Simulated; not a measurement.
Computed results, one entry a study.

λ, α²F and ρ(T) of Ag-Pd-Ag stack of (111) layers. The cell holds 3 atoms: 2 Ag and 1 Pd. Cell: a = 2.769 Å, b = 2.769 Å, c = 32.784 Å, α = 90.0°, β = 90.0°, γ = 120.0°. Vacuum lies along c. The calculation used DFT PBEsol, scalar-relativistic, plane waves, PAW, with cutoff 420 eV, 12×12×1 k-mesh, Methfessel-Paxton occupations, smearing width 0.2 eV, 18×18×1 scattering mesh, 3×3×1 q-mesh in one of its runs. The run is PBEsol, q 3×3×1, k 12×12×1, scattering 18×18×1 and the coupling constant λ is 0.141. The log mean phonon energy ħω_log is 12.6 meV, the states at the Fermi level are 0.649 states/eV/spin/cell and the sheet resistance at 300 K is 35.2 Ω per square. The change between its two finest scattering meshes is λ 4 %, resistivity at 300 K 16 % and the time of that run is 7.7 min. It took 8 runs, 75 min in all on 4 threads of Arm Neoverse V2, shared host (the runs of this entry). On the last rung that gave a resistivity at the base settings (q 3×3×1, k 12×12×1, scattering 18×18×1), Ag-Pd-Ag stack of (111) layers has λ = 0.14 and a phonon-limited sheet resistance of 35.2 Ω per square at 300 K. The coupling constant from the curve is λ = 0.14; modes below 14.0 meV give half. Values taken over the cell's volume include its vacuum. The program's warnings: eigensolver not converged and symmetry narrowed by fft grid. The resistivity is not converged: the component that moves most changes by 16 % between the two finest meshes at 300 K. The structure is a hand-built model. In the run quoted no mode is imaginary at the wavevectors of the 3×3×1 mesh; wavevectors off that mesh are interpolated. Only scattering by harmonic phonons counts; impurities, grain boundaries and thermal expansion are left out. The structure was built by hand as an ordered model, and its stability against other phases was not tested.

[Hosts, paths, dates, database ids (printed as entryN), source tags and the programs' standing remarks are cut or masked in the printed files.]
